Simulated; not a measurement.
**Band gap of ZnCdTeSe (zincblende [001] superlattice) from density functionals to GW**

What gap does each level of theory give for ZnCdTeSe (zincblende [001] superlattice), and in what time?

Calculated with an electronic-structure code; density functionals, hybrids and G0W0, plane waves, PAW.

## (1) The structure

The cell holds 12 atoms: 3 Cd, 3 Se, 3 Zn and 3 Te. Its edges and angles: a = 4.249 Å, b = 4.236 Å, c = 17.996 Å, α = 90.0°, β = 90.0°, γ = 90.0°. It derives from CdSe. Regions: CdSe, 6 atoms (3 Cd and 3 Se); ZnTe, 6 atoms (3 Zn and 3 Te). The structure's axis is c.

The structure was relaxed with LDA. The runs that relaxed it are not among those shown. Spin-orbit coupling is left out unless a step names it. The default PAW set here is soft_2. Its files were made with PBE.

## (2) LDA on the 6×6×2 mesh

Levels along a band path and on the mesh show where this functional puts the band edges.

This step: DFT, LDA, plane waves, PAW.

Input file input.yaml:

```yaml
crystal:
  lattice:
    - [4.2492964036, 0.0, 0.0]
    - [0.0, 4.236069047, 0.0]
    - [0.0, 0.0, 17.9959569019]
  atoms:
    - { symbol: Cd, position: [0.0, 0.0, 0.0467697432] }
    - { symbol: Se, position: [0.5, 0.0, 0.1303222771] }
    - { symbol: Cd, position: [0.5, 0.5, 0.2144357046] }
    - { symbol: Se, position: [0.0, 0.5, 0.2976188101] }
    - { symbol: Cd, position: [0.0, 0.0, 0.3815426286] }
    - { symbol: Se, position: [0.5, 0.0, 0.4653665666] }
    - { symbol: Zn, position: [0.5, 0.5, 0.5355704829] }
    - { symbol: Te, position: [0.0, 0.5, 0.6180159297] }
    - { symbol: Zn, position: [0.0, 0.0, 0.7010753836] }
    - { symbol: Te, position: [0.5, 0.0, 0.7839960361] }
    - { symbol: Zn, position: [0.5, 0.5, 0.8674105993] }
    - { symbol: Te, position: [0.0, 0.5, 0.9496250356] }
kpoints:
  mp_grid: { grid: [6, 6, 2] }
  band_path:
    path:
      - [[0.0, 0.0, 0.0], [0.5, 0.0, 0.0], [0.5, 0.5, 0.0], [0.0, 0.5, 0.0], [0.0, 0.0, 0.0], [0.0, 0.0, 0.5], [0.5, 0.0, 0.5], [0.5, 0.5, 0.5], [0.0, 0.5, 0.5], [0.0, 0.0, 0.5]]
      - [[0.5, 0.0, 0.0], [0.5, 0.0, 0.5]]
      - [[0.0, 0.5, 0.0], [0.0, 0.5, 0.5]]
      - [[0.5, 0.5, 0.0], [0.5, 0.5, 0.5]]
    npoints: 10
hamiltonian:
  xc: lda
scf:
  occupations: { method: fermi_dirac, width: 0.02 }
  n_extra_bands: 8
output:
  eigenvalues: true
  write_density: true
  write_potential: true
  elf: true
  volumetric_format: npy
```

Started as:

```bash
$ dft run input.yaml --threads 3 --pin off --max-ram 92160MiB --backend cuda --events-out ev --progress --plain --runs-dir out --devices 1 --max-vram 13GiB
```

Numbers of over 12 decimals in the logs are rounded to 6 here.

Log:

```text
scf.n_extra_bands = 8 over 96 filled bands (N_el = 192.0): the run solves 104 bands
GPUs: using 1 of 1 available (devices: 1).
Engine: dft, x86_64-unknown-linux-gnu
Pseudopotentials: kind: paw
Pseudopotential: Cd, paw, valence charge 20, recommended cutoff 420 eV (normal), Cd.paw
Pseudopotential: Se, paw, valence charge 16, recommended cutoff 420 eV (normal), Se.paw
Pseudopotential: Zn, paw, valence charge 12, recommended cutoff 420 eV (normal), Zn.paw
Pseudopotential: Te, paw, valence charge 16, recommended cutoff 420 eV (normal), Te.paw
Functional definition: SPW92
  exchange = slater_x
  correlation = pw_c
device memory: the entry about to start is reckoned to put 6.8 GiB on a device that reports 57.1 GiB free (of which the cap on the GPU budget leaves the run 13.0 GiB)
GPU FFT provider: cuFFT
GPU libraries: cuBLAS 13.8.2, cuFFT 12.4.0, cuSOLVER 12.3.4
Crystal: 12 atoms, lattice volume = 323.933 Å³
Basis set: ecut = 420 eV, 6269 PW (Γ)
Bands: 104, of which v1, the nominal top of the filled ones, is band 96 counted from 1 (95 counted from 0)
Symmetry: 4 space group operations
Space group: Pmm2 (ITA 25), of the structure as read, at distance tolerance 6.9e-5 Å
k-points: 32 of 72
Non-local potential: Cd, projectors of the file, l = 0: 3, l = 1: 2, l = 2: 2, l = 3: 1
Non-local potential: Se, projectors of the file, l = 0: 2, l = 1: 2, l = 2: 3, l = 3: 1
Non-local potential: Zn, projectors of the file, l = 0: 2, l = 1: 2, l = 2: 3, l = 3: 1
Non-local potential: Te, projectors of the file, l = 0: 2, l = 1: 2, l = 2: 2, l = 3: 2
PAW form: soft (Blöchl's): semilocal exchange-correlation on the pseudo side does not see the compensation charge
PAW frozen core: Cd, regenerated for the run's functional, and the local potential with it (the file was generated under x = pbe(κ = 0.804, μ = 0.219515), c = pbe(β = 0.066725))
PAW frozen core: Se, regenerated for the run's functional, and the local potential with it (the file was generated under x = pbe(κ = 0.804, μ = 0.219515), c = pbe(β = 0.066725))
PAW frozen core: Zn, regenerated for the run's functional, and the local potential with it (the file was generated under x = pbe(κ = 0.804, μ = 0.219515), c = pbe(β = 0.066725))
PAW frozen core: Te, regenerated for the run's functional, and the local potential with it (the file was generated under x = pbe(κ = 0.804, μ = 0.219515), c = pbe(β = 0.066725))
PAW one-centre angular grid: Cd, 590 points (default); XC on 64 Gauss nodes
PAW one-centre angular grid: Se, 590 points (default); XC on 64 Gauss nodes
PAW one-centre angular grid: Zn, 590 points (default); XC on 64 Gauss nodes
PAW one-centre angular grid: Te, 590 points (default); XC on 64 Gauss nodes
Initial density: superposition of atomic densities (neutral atoms: chi_scale 0, normalization atom), corrected by the library's trained network
Initial wavefunctions: pseudopotential atomic-orbital guess
GPU buffer pool allocated for 112500 grid points (all kernels)
GPU transforms: local potential and band sums: pruned to the plane-wave sphere, on 30×30×125
Functional: x = slater, c = lda
SCF iter   1: F=—  HF=-70729.435234 eV  |F-HF|=—  |Δ(HF+E_count)|=         —  Δρ=6.11e-3  dr2=9.43e-2  ethr=1.77e-3  ⟨swp⟩=6.1  Hψ=12348  notcnv=0
preconditioner: auto → Resta (q_TF=auto, 2.501 Å⁻¹)  ε∞=6.0  [insulator: Δε(μ)=0.534 eV  Ē_g=9.625 eV  σ=0.020 eV  W_gap=1.00  n_scr=86 (ndim 8)  ℏωp=21.4 eV  f_vac=0.143  D(μ)=0.00/eV (n_scr^D=0)  ε∞_Penn≈6.0]
SCF iter   2: F=—  HF=-70729.409024 eV  |F-HF|=—  |Δ(HF+E_count)|=   2.62e-2  Δρ=2.63e-3  dr2=1.75e-2  ethr=4.91e-5  ⟨swp⟩=2.1  Hψ=5868  notcnv=0  defer=82
SCF iter   3: F=—  HF=-70729.408147 eV  |F-HF|=—  |Δ(HF+E_count)|=   8.77e-4  Δρ=1.13e-3  dr2=2.86e-3  ethr=9.10e-6  ⟨swp⟩=2.0  Hψ=4510  notcnv=0  defer=82
SCF iter   4: F=—  HF=-70729.409301 eV  |F-HF|=—  |Δ(HF+E_count)|=   1.15e-3  Δρ=5.41e-4  dr2=7.41e-4  ethr=1.49e-6  ⟨swp⟩=2.0  Hψ=4495  notcnv=0  defer=82
SCF iter   5: F=—  HF=-70729.407117 eV  |F-HF|=—  |Δ(HF+E_count)|=   2.18e-3  Δρ=1.44e-4  dr2=8.47e-5  ethr=3.86e-7  ⟨swp⟩=2.0  Hψ=4468  notcnv=0  defer=82
SCF iter   6: F=—  HF=-70729.409024 eV  |F-HF|=—  |Δ(HF+E_count)|=   1.91e-3  Δρ=5.06e-5  dr2=1.18e-5  ethr=4.41e-8  ⟨swp⟩=2.1  Hψ=4376  notcnv=0  defer=82
SCF iter   7: F=—  HF=-70729.409028 eV  |F-HF|=—  |Δ(HF+E_count)|=   4.84e-6  Δρ=2.19e-5  dr2=1.69e-6  ethr=6.15e-9  ⟨swp⟩=2.0  Hψ=5930  notcnv=0  defer=82
SCF iter   8: F=—  HF=-70729.409028 eV  |F-HF|=—  |Δ(HF+E_count)|=   1.35e-7  Δρ=1.33e-5  dr2=4.03e-7  ethr=8.79e-10  ⟨swp⟩=2.0  Hψ=5932  notcnv=0  defer=82
SCF iter   9: F=-70729.409028 eV  HF=-70729.409028 eV  |F-HF|=3.56e-8  |Δ(HF+E_count)|=   6.93e-8  Δρ=4.48e-6  dr2=5.75e-8  ethr=5.21e-11  ⟨swp⟩=7.8  Hψ=10824  notcnv=0
SCF 1 converged in 9 iterations: F = -70729.409028 eV  dr2 = 5.75e-8
[...]
device memory: the entry about to start is reckoned to put 6.1 GiB on a device that reports 58.6 GiB free (of which the cap on the GPU budget leaves the run 13.0 GiB)
NSCF: frozen V_eff on 124 k-points
SCF converged after 9 iterations
Free energy (F): -70729.409028 eV
Harris-Foulkes:  -70729.409028 eV  (|F-HF|=3.56e-8)
Internal energy: -70729.409028 eV  (E = F + TS)
E sigma→0 (E₀):  -70729.409028 eV
Entropy (-TS):   -0.000000 eV (-0.000 meV/atom)
Fermi energy:    8.026977 eV
--- Per-component energies (eV) ---
  E_band       = -3461.666326
  E_kinetic    = 2818.525079
  E_local      = -30746.015019  (includes V_loc(G=0)·N_el)
  E_nonlocal   = -710.197738
  E_hartree    = 14969.100818
  E_xc         = -1617.470621
  E_vxc        = -1437.536317  (∫ρ·V_xc dr)
  E_paw        = -36121.644342  (= ΣΔE_a)
  E_vpaw       = -3324.645063  (= ΣTr[D̂ρ^β])
  E_aug_tail   = -0.003281  (compensation charges beyond the density's cutoff)
  E_ewald      = -19337.363125
  E_core_change = 15.659201  (= ΣΔE_core)
  E_smearing   = -0.000000  (= −TS)
  E_closure    = -0.000000  (closes the sum)
  Σ components = -70729.409028   (vs F -70729.409028, Δ=0.00e0)
--- Band table (eV; the first three rows and the last of 32) ---
  k-point 0: bands = [... 92 lower, 6.9382, 7.5191, 7.6441, 7.7677, 8.2824, 9.8790, 10.0380, 10.0856, ... 4 higher]
  k-point 1: bands = [... 92 lower, 7.1567, 7.1856, 7.5615, 7.7182, 8.9906, 9.3004, 9.9770, 10.0446, ... 4 higher]
  k-point 2: bands = [... 92 lower, 6.9084, 6.9562, 7.2803, 7.5599, 9.2957, 9.9952, 10.2185, 10.3058, ... 4 higher]
  k-point 31: bands = [... 92 lower, 5.2816, 5.3110, 5.3500, 5.4219, 10.3964, 10.4148, 10.4538, 10.5371, ... 4 higher]
```

Wall time 19 s (1 × NVIDIA H100 80GB HBM3 (shared by 6 runs) with 3 threads of AMD EPYC 7R13 (Zen 3), shared host); peak memory 1.4 GiB; 19 s of CPU time.

The column dr2 measures how far the density is from self-consistency, as an energy; F and HF (Harris–Foulkes) agree once it is small.

This step gave:

| Property | Result |
| --- | --- |
| filled bands | 96 |
| gap | 0.5147 eV |
| valence top at | Γ |
| conduction bottom at | Γ |
| least direct gap | 0.5147 eV |

Over mesh and path the gap is 0.515 eV, direct, at k = Γ.

## (3) LDA+SOC on the 6×6×2 mesh

This run has two-component orbitals with spin-orbit coupling.

This step: DFT, LDA with spin-orbit coupling, plane waves, PAW.

input.yaml, the sections that differ from step 2:

```yaml
kpoints:
  mp_grid: { grid: [6, 6, 2] }
  band_path:
    path:
      - [0.0, 0.0, 0.0]
      - [0.5, 0.0, 0.0]
      - [0.5, 0.5, 0.0]
      - [0.0, 0.5, 0.0]
      - [0.0, 0.0, 0.5]
      - [0.5, 0.0, 0.5]
      - [0.5, 0.5, 0.5]
      - [0.0, 0.5, 0.5]
    npoints: 1
scf:
  occupations: { method: fermi_dirac, width: 0.02 }
  n_extra_bands: 16
magnetization:
  noncollinear: true
  spin_orbit: true
output:
  eigenvalues: true
# crystal, hamiltonian: as in step 2
```

Log:

```text
[...]
GPUs: using 1 of 1 available (devices: 1).
[...]
non-collinear run that drives no moment, with spin-orbit: no starting moment large enough to seed its density (crystal.atoms[].spin), no starting occupations that ask for one, no magnetisation constraint and no magnetic field, so the semilocal B_xc is pinned to zero
[...]
GPU FFT provider: cuFFT
GPU libraries: cuBLAS 13.8.2, cuFFT 12.4.0, cuSOLVER 12.3.4
Crystal: 12 atoms, lattice volume = 323.933 Å³
Basis set: ecut = 420 eV, 6269 PW (Γ)
Bands: 208, of which v1, the nominal top of the filled ones, is band 192 counted from 1 (191 counted from 0)
Symmetry: 4 space group operations + 4 with time reversal
[...]
k-points: 32 of 72
Projection manifold: j_resolved (fully-relativistic pseudo-atomic orbitals)
[...]
GPU buffer pool allocated for 112500 grid points (all kernels)
[...]
site 7: m = (+0.0000, +0.0000, +0.0000) μB, |m| = 0.0000 μB  (R = 1.07 Å)
  site 8: m = (+0.0000, +0.0000, +0.0000) μB, |m| = 0.0000 μB  (R = 1.07 Å)
  site 9: m = (+0.0000, +0.0000, +0.0000) μB, |m| = 0.0000 μB  (R = 1.07 Å)
  site 10: m = (+0.0000, +0.0000, +0.0000) μB, |m| = 0.0000 μB  (R = 1.07 Å)
  site 11: m = (+0.0000, +0.0000, +0.0000) μB, |m| = 0.0000 μB  (R = 1.07 Å)
Free energy (F): -70745.658918 eV
[...]
Internal energy: -70745.658915 eV  (E = F + TS)
E sigma→0 (E₀):  -70745.658917 eV
Entropy (-TS):   -0.000003 eV (-0.000 meV/atom)
Fermi energy:    8.130194 eV
[...]
--- Band table (eV; the first three rows and the last of 32) ---
  k-point 0: bands = [... 188 lower, 7.7809, 7.7809, 7.9687, 7.9687, 8.2910, 8.2910, 9.8841, 9.8841, ... 12 higher]
  k-point 1: bands = [... 188 lower, 7.4421, 7.4421, 7.9020, 7.9020, 9.0292, 9.0292, 9.3078, 9.3078, ... 12 higher]
  k-point 2: bands = [... 188 lower, 7.2223, 7.2841, 7.6699, 7.6877, 9.3061, 9.3074, 9.9759, 10.0192, ... 12 higher]
  k-point 31: bands = [... 188 lower, 5.4647, 5.4647, 5.5403, 5.5403, 10.3897, 10.3897, 10.4104, 10.4104, ... 12 higher]
[key lines of the parts left out:]
SCF converged after 11 iterations
Magnetization: |M| = 0.0000 μB,  M = (+0.0000, +0.0000, +0.0000) μB
```

Run time: 21 s. Hardware: 1 × NVIDIA H100 80GB HBM3 (shared by 6 runs) with 3 threads; peak memory 1.5 GiB.

Numbers from this step:

- gap: 0.3222 eV
- valence top at: Γ
- conduction bottom at: Γ
- least direct gap: 0.3222 eV

Over mesh and listed points the gap is 0.322 eV, direct, at k = Γ. LDA+SOC against LDA: 0.322 − 0.515 = −0.193 eV, with the same mesh, set of files (read in its fully relativistic form for the spin-orbit run) and cutoff, and both edges at the same k points. The spin-orbit run sees mesh and listed points alone, so its gap is an upper bound: the coupling can move an edge off these points, the more so as this crystal has no centre of inversion, and the change over the zone, its sign included where it is small, is not known.

## (4) HSE06 on the 4×4×2 mesh

HSE06 mixes in a quarter of exact exchange at short range.

This step: DFT, HSE06, plane waves, PAW.

input.yaml: that of step 3 with these lines changed.

```diff
@@ -19,3 +19,3 @@
 kpoints:
-  mp_grid: { grid: [6, 6, 2] }
+  mp_grid: { grid: [4, 4, 2] }
   band_path:
@@ -32,9 +32,6 @@
 hamiltonian:
-  xc: lda
+  xc: hse06
 scf:
-  occupations: { method: fermi_dirac, width: 0.02 }
-  n_extra_bands: 16
-magnetization:
-  noncollinear: true
-  spin_orbit: true
+  occupations: { method: fixed }
+  n_extra_bands: 8
 output:
```

Log:

```text
[...]
GPUs: using 1 of 1 available (devices: 1).
[...]
davidson cushion auto → on  (no smearing: the cushion is to keep the highest requested band from converging to the state above it; pin scf.eigensolver.cushion to override)
[...]
GPU FFT provider: cuFFT
GPU libraries: cuBLAS 13.8.2, cuFFT 12.4.0, cuSOLVER 12.3.4
Crystal: 12 atoms, lattice volume = 323.933 Å³
Basis set: ecut = 420 eV, 6269 PW (Γ)
[...]
Fermi energy:    7.593780 eV
[...]
--- Band table (eV; the first three rows and the last of 18) ---
  k-point 0: bands = [... 92 lower, 6.7103, 7.3138, 7.4498, 7.5938, 9.2358, 10.6323, 10.7865, 10.8651, ... 4 higher]
  k-point 1: bands = [... 92 lower, 6.9030, 6.9206, 7.3779, 7.5511, 9.7177, 10.2235, 10.7073, 10.7969, ... 4 higher]
  k-point 2: bands = [... 92 lower, 6.6813, 6.7418, 6.9154, 7.2464, 10.4247, 10.6708, 11.1765, 11.3459, ... 4 higher]
  k-point 17: bands = [... 92 lower, 4.9715, 4.9815, 5.0246, 5.1317, 11.0730, 11.0920, 11.2307, 11.2413, ... 4 higher]
[key lines of the parts left out:]
Free energy (F): -72103.510920 eV
```

The job ended after 1.9 min (1 × NVIDIA H100 80GB HBM3 (shared by 6 runs) with 3 threads; peak memory 2.3 GiB).

This step gave:

```
gap                     : 1.642 eV
valence top at          : Γ
conduction bottom at    : Γ
least direct gap        : 1.642 eV
exact-exchange fraction : 0.25
```

Over mesh and listed points the gap is 1.642 eV, direct, at k = Γ. HSE06 against LDA: 1.642 − 0.515 = +1.127 eV. The runs also differ in mesh (6×6×2 and 4×4×2), so how much of this comes from the functional alone is not known.

## (5) G0W0@LDA, 4×4×2 mesh, 966 empty bands, screening to 120 eV

G0W0 replaces the xc potential by a self-energy built once from the orbitals of the start. Levels are corrected in the window of bands that the input names, at points of the mesh.

This step: G0W0 on LDA, plane waves, PAW.

input.yaml: that of step 4 with these lines changed.

```diff
@@ -20,19 +20,11 @@
   mp_grid: { grid: [4, 4, 2] }
-  band_path:
-    path:
-      - [0.0, 0.0, 0.0]
-      - [0.5, 0.0, 0.0]
-      - [0.5, 0.5, 0.0]
-      - [0.0, 0.5, 0.0]
-      - [0.0, 0.0, 0.5]
-      - [0.5, 0.0, 0.5]
-      - [0.5, 0.5, 0.5]
-      - [0.0, 0.5, 0.5]
-    npoints: 1
 hamiltonian:
-  xc: hse06
+  xc: lda
 scf:
   occupations: { method: fixed }
-  n_extra_bands: 8
-output:
-  eigenvalues: true
+gw:
+  n_empty_bands: 966
+  ecut_chi: 120.0
+  qp_bands: [v4, c4]
+  qp_kpoints: band_edges
+  screening: { model: contour_deformation }
```

Log:

```text
GPUs: using 1 of 1 available (devices: 1).
[...]
GPU FFT provider: cuFFT
GPU libraries: cuBLAS 13.8.2, cuFFT 12.4.0, cuSOLVER 12.3.4
Crystal: 12 atoms, lattice volume = 323.933 Å³
Basis set: ecut = 420 eV, 6269 PW (Γ)
Bands: 116, of which v1, the nominal top of the filled ones, is band 96 counted from 1 (95 counted from 0)
Symmetry: 4 space group operations
[...]
k-points: 18 of 32
[...]
0   100     10.0871    -8.1559    -3.8120   -12.3085  0.7539    10.4412    10.4277  root
[...]
17    97     10.3993    -7.0879    -3.7301   -11.0581  0.7603    10.6446    10.6393  root
    17    98     10.4176    -6.9845    -3.7195   -10.9336  0.7603    10.6519    10.6471  root
    17    99     10.4584    -8.8999    -3.8932   -13.1635  0.7519    10.8457    10.8288  root
    17   100     10.5374    -6.9940    -3.7969   -11.0777  0.7621    10.8324    10.8242  root
[key lines of the parts left out:]
SCF converged after 9 iterations
Free energy (F): -70729.270228 eV
Fermi energy:    7.779618 eV
```

Elapsed: 3.4 min, on 1 × NVIDIA H100 80GB HBM3 (shared by 6 runs) with 3 threads; peak memory 6.8 GiB; 6.2 min of CPU time.

Numbers from this step:

| Quantity | Value |
| --- | --- |
| bands summed | 1062 |
| RPA ε∞ on this mesh (eigenvalues) | 14.11, 19.85, 25.78 |
| plane waves in the screening matrix | 949 |
| G0W0 gap over the corrected points | 1.334 eV |
| k of the valence top | 0, 0, 0 |
| k of the conduction bottom | 0, 0, 0 |
| starting gap on the mesh | 0.5056 eV |
| Z at the valence top | 0.7404 |
| Z at the conduction bottom | 0.7636 |
| least direct G0W0 gap over the corrected points | 1.334 eV |

Over 12 of 18 irreducible mesh points the G0W0 gap is 1.334 eV, direct, at k = Γ. The LDA gap of this run on the mesh is 0.506 eV. The two states that bound the G0W0 gap lie that far apart at the start, so the correction of the gap is 1.334 − 0.506 = +0.828 eV.

[end of part 1 of 2]

[Paths, hosts, dates, memory and timing lines, banners, echoed tables and standing remarks are left out of the program output.]

[Logs are printed without paths, hosts, clocks, repeated set-up lines and the standing remarks that a program may print on its own settings, such as how far it seeks lower states.]

[Runs of the session that timed out or met a known fault of the program may be left out.]

[Cells called generated may have been cut or substituted from an entry of the Crystallography Open Database or the Materials Project.]

[Hosts, paths, dates, database ids (printed as entryN), source tags and the programs' standing remarks are cut or masked in the printed files.]

[Where an RPA ε∞ is given, it is that of the G0W0 mesh and is not shown converged in it. Names of k-points follow the symmetry that the program found, which can be lower than the space group named. Band edges on a path are those of the sampled points; other points can move an edge, and change direct to indirect where valleys lie close.]

[Hybrid gaps are those of their k-mesh and are not shown converged in it.]
